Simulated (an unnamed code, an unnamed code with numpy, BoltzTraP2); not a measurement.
# LaAs (invented, zincblende type): polar coupling, polarons and model mobilities

Wanted: Fröhlich constants, polaron energies and a first estimate of mobilities in LaAs (invented, zincblende type). The cell was relaxed beforehand at this level; its volume lies 28.0 % under that of the starting entry.

Calculated with the unnamed code; DFT PBE, scalar-relativistic, plane waves, PAW.

**1. The starting structure**

Symmetry: F-43m, No. 216, cubic system. The conventional cell has a = 6.809 Å, b = 6.809 Å, c = 6.809 Å, α = 90.00°, β = 90.00°, γ = 90.00°. La has 4 As at 2.95 Å nearest. Nearest to As lie 4 La at 2.95 Å. Farther neighbours are not listed.

**2. Tighter thresholds**

The runs that follow take small differences, which need a base closer to rest than an ordinary relaxation gives.

Input file input.yaml:

```yaml
crystal:
  lattice:
    - [0.0, 3.4044323186, 3.4044323186]
    - [3.4044323186, 0.0, 3.4044323186]
    - [3.4044323186, 3.4044323186, 0.0]
  atoms:
    - { symbol: La, position: [0.0, 0.0, 0.0] }
    - { symbol: As, position: [0.75, 0.75, 0.75] }
kpoints:
  mp_grid: { grid: [8, 8, 8] }
hamiltonian:
  xc: pbe
scf:
  occupations: { method: fixed }
output:
  forces: true
  stress: true
  eigenvalues: true
relax:
  adjacent_minimum: "off"
  f_tol: 0.001
  max_steps: 60
  cell: { stress_tol: 0.01 }
```

The run is started by

```sh
$ dft run input.yaml --threads 2 --pin off --max-ram 5120MiB --backend cpu --events-out ev --progress --plain --runs-dir out
```

Numbers of over 12 decimals in the logs are rounded to 6 here.

The log of the run:

```text
Engine: dft, x86_64-unknown-linux-gnu
Pseudopotentials: kind: paw
Pseudopotential: La, paw, valence charge 11, recommended cutoff 420 eV (normal), La.paw
Pseudopotential: As, paw, valence charge 15, recommended cutoff 420 eV (normal), As.paw
Functional definition: PBE
  parameter kappa = 0.804
  parameter beta = 0.066725
  exchange = pbe_x(kappa = kappa, mu = beta*pi^2/3)
[...]
--- Relaxed structure (1 steps of the walk, 1 accepted, 1 SCFs on fresh bases) ---
  F+E_penalty+E_count = -11108.39341756 eV   max|allowed force component| = 3.007e-17 eV/Å   (the final SCF, on the basis selected at the relaxed cell)
  cell:  # Å, volume = 78.9158 Å³
    - [0.0, 3.4044323186, 3.4044323186]
    - [3.4044323186, 0.0, 3.4044323186]
    - [3.4044323186, 3.4044323186, 0.0]
  atoms:
    - { symbol: La, position: [0.0, 0.0, 0.0] }
    - { symbol: As, position: [0.75, 0.75, 0.75] }
[key lines of the parts left out:]
SCF converged after 6 iterations
Free energy (F): -11108.393418 eV
Fermi energy:    6.133824 eV
P = ⅓ Tr σ = -0.0090 GPa (-0.090 kbar)
```

The job ended after 5 s (2 threads of Intel Xeon Platinum 8488C (Sapphire Rapids), shared host; peak memory 0.46 GiB; 9.4 s of CPU time).

Little changed from the start: no atom moved by 0.005 Å and no cell edge by 0.1 %.

Numbers from this step:

```yaml
free_energy: -11108.3934 eV
pressure: -0.009011 GPa
energy_per_atom: -5554.1967 eV
volume_per_atom: 39.46 Å³
vbm_k: 0.25, -0.5, -0.25
cbm_k: 0.25, -0.5, -0.25
gap_on_the_ground_state_mesh: 1.447 eV
direct_gap_on_the_ground_state_mesh: 1.447 eV
```

**3. Curvature at the band edges**

Central differences along 13 directions give the curvature at each extremum. Two step lengths are used, which the caption names.

input.yaml, the sections that differ from step 2:

```yaml
scf:
  occupations: { method: gaussian, width: 0.01 }
  n_extra_bands: 8
output:
  eigenvalues: true
  eigenstates:
    kpoints:
      - [0.25, -0.5, -0.25]
      - [0.25, -0.495665342, -0.245665342]
      - [0.254334658, -0.5, -0.245665342]
      - [0.254334658, -0.495665342, -0.25]
      - [0.253065066, -0.496934934, -0.243869868]
      - [0.246934934, -0.496934934, -0.25]
      - [0.253065066, -0.493869868, -0.246934934]
      - [0.246934934, -0.5, -0.246934934]
      [... 204 more points cut here ...]
checkpoint:
  read: start.run
  write: ck
  compress: false
  write_wavefunctions: false
  write_every: 100000
# crystal, kpoints, hamiltonian: as in step 2
# relax: removed
```

The log of the run:

```text
Warning: checkpoint.read: basis.xc_grid differs: saved 2, current 1 (points along each axis for each point of the dense box; where the key is left out runs that use forces, runs that use the stress, dielectric runs by a finite field, finite-displacement phonons, runs of phonons.displacement_patterns under a GGA or a meta-GGA, phonons by method: dfpt, dielectric runs by the response, runs on support functions, runs on [...]
[...]
--- Band table (eV; the first three rows and the last of 29) ---
  k-point 0: bands = [... 9 lower, -2.8711, 4.9854, 4.9854, 4.9854, 7.6716, 8.6745, 8.6745, 8.6745, ... 4 higher]
  k-point 1: bands = [... 9 lower, -2.7950, 4.8622, 5.0476, 5.0476, 7.9470, 8.6378, 8.6378, 8.6641, ... 4 higher]
  k-point 2: bands = [... 9 lower, -2.6194, 4.7511, 5.1889, 5.1889, 8.2940, 8.5609, 8.5609, 8.6462, ... 4 higher]
  k-point 28: bands = [... 9 lower, -2.2228, 5.0170, 5.1609, 6.1338, 7.5807, 8.5253, 8.5996, 8.6721, ... 4 higher]
[key lines of the parts left out:]
SCF converged after 2 iterations
Free energy (F): -11108.393433 eV
Fermi energy:    6.857258 eV
```

Run time: 13 s. Hardware: 2 threads; peak memory 0.49 GiB.

Numbers from this step:

| Quantity | Value |
| --- | --- |
| gap | 1.447 eV |
| least direct gap at the extrema | 1.447 eV |

Principal masses from central differences at 0.008 and 0.03 1/Å; none where several bands meet, where no mass tensor could be fitted or where the gap at the point is too small for a parabola. Band extrema:

```csv
band,point,k1,k2,k3,valleys in the zone,degeneracy,E - E_VBM (eV),direct gap there (eV),m1 (m_e),m2 (m_e),m3 (m_e),DOS mass of one valley (m_e),conductivity mass (m_e),non-parabolicity (1/eV)
conduction,W,0.25,-0.5,-0.25,6,1,1.447,1.447,1.02,1.02,4.58,1.69,1.38,-
conduction,"(0.02,-0.59,-0.38)",0.0228,0.4052,-0.3824,24,1,1.464,1.647,0.543,0.902,28.9,2.42,1,-
conduction,Γ-X 0.80,0,0.4011,0.4011,6,1,1.491,1.662,1.1,1.1,1.34,1.17,1.17,-
valence,W,0.25,-0.5,-0.25,6,1,0,1.447,0.7,0.7,17,2.03,1.03,-
```

The refined gap is 1.447 eV, within a few meV of the value on the ground-state mesh. Spin–orbit coupling is left out, and with these heavy atoms it can move the edges and change the masses.

**4. Deformation potentials**

Levels of different cells share no zero. Differences between bands need none; single edges are taken against the potential at the nuclei and a deep semicore band.

This step: DFT PBE, scalar-relativistic, plane waves, PAW (unnamed code with numpy post-processing).

This step gave:

| Item | Value |
| --- | --- |
| bulk modulus | 41.7 GPa |
| conduction volume potential | 0.209 eV, from the deepest semicore band |
| valence volume potential | -0.519 eV, from the deepest semicore band |
| C11 | 43.8 GPa |
| C12 | 40.6 GPa |
| C44 | 7.5 GPa |
| Ξu of the Δ valleys | -2.765 eV, Herring-Vogt Xi_u of that conduction valley |
| volume deformation potential of the gap | 0.728 eV, dE_gap/dlnV |
| pressure coefficient of the gap | -17.5 meV/GPa |

Central differences at +-0.005; hydro per unit volume strain; trig: xy = yz = xz; mean over a degenerate set; potential at the nuclei: smooth potential under a Gaussian of 0.2 Å, mean over atoms; neither reference gives absolute potentials. Deformation, by row:

```csv
strain,band,point,kx (Å⁻¹),ky (Å⁻¹),kz (Å⁻¹),"dE/d(strain), from the electrostatic potential at the nuclei (eV)",the same from the deepest semicore band (eV),lowest branch less the mean (eV),highest branch less the mean (eV)
hydro,conduction,W,0.923,-0.461,0,1.905,0.209,-,-
hydro,conduction,"(0.02,-0.59,-0.38)",0.923,-0.217,0.175,1.942,0.246,-,-
hydro,conduction,Γ-X 0.80,0.74,0,0,1.886,0.191,-,-
hydro,valence,W,0.923,-0.461,0,1.176,-0.519,-,-
zz,conduction,W,0.923,-0.461,0,1.282,-0.419,-,-
zz,conduction,W,0,-0.923,0.461,3.161,1.46,-,-
zz,conduction,"(0.02,-0.59,-0.38)",0.923,-0.217,0.175,2.366,0.665,-,-
zz,conduction,"(0.02,-0.59,-0.38)",-0.923,0.175,-0.217,2.52,0.819,-,-
zz,conduction,"(0.02,-0.59,-0.38)",-0.217,0.175,-0.923,0.951,-0.751,-,-
zz,conduction,Γ-X 0.80,0.74,0,0,2.812,1.111,-,-
zz,conduction,Γ-X 0.80,0,0,0.74,0.047,-1.654,-,-
zz,valence,W,0.923,-0.461,0,2.06,0.358,-,-
zz,valence,W,0,-0.923,0.461,-0.578,-2.279,-,-
trig,conduction,W,0.923,-0.461,0,-0.001,0,-,-
trig,conduction,"(0.02,-0.59,-0.38)",0.923,-0.217,0.175,0.373,0.374,-,-
trig,conduction,Γ-X 0.80,0.74,0,0,-0.009,-0.008,-,-
trig,valence,W,0.923,-0.461,0,-0.005,-0.004,-,-
```

One per cent more volume, by uniform scaling, moves the gap of 1.45 eV by +7 meV.

**5. Linear response at Γ**

Polar scattering is set by the two dielectric constants and the longitudinal optical modes, which linear response at the zone centre gives.

This step: DFT PBE, scalar-relativistic, plane waves, PAW (unnamed code).

input.yaml, the sections that differ from step 3:

```yaml
scf:
  occupations: { method: fixed }
output:
  eigenvalues: true
phonons:
  method: dfpt
  dielectric: true
  rigid_motions: translations
# crystal, kpoints, hamiltonian: as in step 3
# checkpoint: removed
```

The log of the run:

```text
[...]
Crystal: 2 atoms, lattice volume = 78.916 Å³
Basis set: ecut = 420 eV, 1471 PW (Γ), exchange–correlation on 72×72×72 points (8 copies of the dense FFT grid, shifted against one another)
Bands: 17, of which v1, the nominal top of the filled ones, is band 13 counted from 1 (12 counted from 0)
Symmetry: 24 space group operations
k-points: 95 of 512 (irreducible under 4 space group operations, time reversal used)
[...]
optical modes at Γ + LO–TO along q̂ = [1.0000, 0.0000, 0.0000]:
      ω (cm⁻¹)  modes    IR ((D/Å)²/amu)
[...]
optical modes at Γ + LO–TO along q̂ = [0.0000, 1.0000, 0.0000]:
      ω (cm⁻¹)  modes    IR ((D/Å)²/amu)
        160.18      2             9.3973
        202.98      1             4.6987
  optical modes at Γ + LO–TO along q̂ = [0.0000, 0.0000, 1.0000]:
      ω (cm⁻¹)  modes    IR ((D/Å)²/amu)
        160.18      2             9.3973
        202.98      1             4.6987
[key lines of the parts left out:]
SCF converged after 8 iterations
Free energy (F): -11108.393418 eV
Fermi energy:    6.133823 eV
```

Elapsed: 64 s, on 2 threads; peak memory 0.9 GiB; 2 min of CPU time.

This step gave:

- CBM k: -0.5, 0.25, -0.25
- Γ frequencies: 0, 0, 0, 160.2, 160.2, 160.2 cm⁻¹ (negative: imaginary), no LO-TO term
- point group: -43m

ε∞:

```
8.17 0.00 0.00
0.00 8.17 0.00
0.00 0.00 8.17
```

ε₀ (ions relaxed, fixed cell):

```
13.12  0.00  0.00
 0.00 13.12  0.00
 0.00  0.00 13.12
```

Born charge (rows field, columns displacement) (e), principal values of the symmetric part by kind of site:

| atom | atoms with these values | low | middle | high | mean |
| --- | --- | --- | --- | --- | --- |
| La1 | 1 | 3.15 | 3.15 | 3.15 | 3.15 |
| As2 | 1 | -3.15 | -3.15 | -3.15 | -3.15 |

In full for As2:

```
-3.15  0.00  0.00
 0.00 -3.15  0.00
 0.00  0.00 -3.15
```

Transverse modes. Infrared lines, with heights relative to the strongest:

| position (cm⁻¹) | label | IR intensity ((D/A)^2/amu), degenerate modes summed, relative |
| --- | --- | --- |
| 160 | T2 | 100 |

No LO-TO term; unit eigenvectors of the mass-weighted matrix. The modes at Γ (shares of kinetic energy by element, %):

| mode | frequency (cm⁻¹) | symmetry | La % | As % |
| --- | --- | --- | --- | --- |
| 1 | 0.0 | T2 | 65 | 35 |
| 2 | 0.0 | T2 | 65 | 35 |
| 3 | 0.0 | T2 | 65 | 35 |
| 4 | 160.2 | T2 | 35 | 65 |
| 5 | 160.2 | T2 | 35 | 65 |
| 6 | 160.2 | T2 | 35 | 65 |

Displacements in mode 4 (160.2 cm⁻¹), the largest set to 1:
```
La1  0.00 -0.54  0.02
As2  0.00  1.00 -0.03
```

The ions raise the dielectric constant from 8.17 to 13.1, as means over the axes. At Γ itself the modes leave out the LO-TO term; with it the longitudinal polar modes lie above their transverse partners.

**6. Polaron and mobility models**

The masses and dielectric data now enter closed formulas: Feynman's polaron for polar coupling.

This step: DFT PBE, scalar-relativistic, plane waves, PAW (unnamed code with numpy post-processing).

Numbers from this step:

```
Fröhlich estimate of the gap shift : -73.6 meV, zero-point, weak-coupling estimate
```

Isotropic Froehlich model, one effective LO mode; binding, v, w, mass and radius near 0 K, while the mobility takes v and w at 300 K. Polarons, by row:

```
 carrier  Froehlich alpha  alpha hw (meV)  Feynman binding energy (meV)     v     w  model mass v²/w² (band masses)  radius (Å)  Hellwarth mobility at 300 K (cm²/Vs)
electron             1.39            35.1                          35.9  3.11  2.76                            1.27        20.2                                  15.3
    hole             1.53            38.5                          39.5  3.13  2.74                             1.3        17.5                                  18.3
```

Polar modes alone. Table of electron mobility, Hellwarth polaron by temperature:

```
temperature (K)  electron mobility, Hellwarth polaron (cm²/Vs)
            100                                           65.5
            150                                           31.6
            200                                           22.1
            300                                           15.3
            400                                           12.6
            500                                             11
            700                                           9.17
```

Polar modes alone. Table of hole mobility, Hellwarth polaron by temperature:

| temperature (K) | hole mobility, Hellwarth polaron (cm²/Vs) |
| --- | --- |
| 100 | 77.5 |
| 150 | 37.4 |
| 200 | 26.2 |
| 300 | 18.3 |
| 400 | 15 |
| 500 | 13.2 |
| 700 | 11 |

Formulas: α = (e²/4πε₀ħ)(1/ε∞ − 1/ε₀)√(m/2ħω) with the density-of-states mass of one valley; Feynman's variational v and w at temperature (Ōsaka), with Hellwarth's mobility on the conductivity mass; acoustic rate ∝ D² kT g(E)/C; Brooks–Herring impurities; elastic rates added at each energy, and the polar term solved with its in-scattering on Rode's ladder of energies E ± ħω; hydrogenic level 13.6 eV · m/ε₀² on the conductivity mass.

The models took:

| Quantity | Value |
| --- | --- |
| masses from | DFT PBE, scalar-relativistic, plane waves, PAW  |
| coupling from | DFT PBE, scalar-relativistic, plane waves, PAW  |
| ε∞ | 8.168  |
| ε static | 13.12  |
| LO energy | 25.17 meV, effective (Hellwarth-Biaggio B) |
| longitudinal modulus | 48.5 GPa |
| potential reference | deepest semicore band  |
| electron DOS mass | 1.69 m_e, one valley and band |
| electron conductivity mass | 1.38 m_e |
| electron valleys or bands | 6  |
| hole DOS mass | 2.03 m_e, one valley and band |
| hole conductivity mass | 1.03 m_e |
| hole valleys or bands | 6  |

**7. Summary of results**

- electron polaron: α = 1.39, binding 35.9 meV, Hellwarth mobility (polar modes) 15.3 cm²/Vs at 300 K
- hole polaron: α = 1.53, binding 39.5 meV, Hellwarth mobility (polar modes) 18.3 cm²/Vs at 300 K
- Fröhlich estimate of the gap shift: -73.6 meV, zero-point, weak-coupling estimate

Both carriers couple with intermediate strength, and form large polarons of raised mass. No relaxation-time mobility is given for the electron: the acoustic potential that the model takes is near zero in the volume part and holds no shear part. No relaxation-time mobility is given for the hole: the model takes no shear part into its acoustic potential for this edge. The continuum model cannot tell whether a carrier traps itself on a few atoms, as holes do in many halides and oxides. These are closed-form models on parabolic, isotropic bands, good for trends. They leave out intervalley, optical deformation and piezoelectric scattering, so where polar coupling is weak the mobilities can be several times too high, for holes up to ten times. Semilocal functionals usually give gaps that are too small, and light masses that are too light along with them. Spin–orbit coupling is left out, which can shift and split bands of the heavier elements. The structure was built on a prototype and is not known to exist; its stability against other structures was not tested.

[Launcher and loader lines and one remark on files are left out of these logs.]

[Logs are printed without paths, hosts, clocks, repeated set-up lines and the standing remarks that a program may print on its own settings, such as how far it seeks lower states.]

[Hosts, paths, dates, database ids (printed as entryN), source tags and the programs' standing remarks are cut or masked in the printed files.]
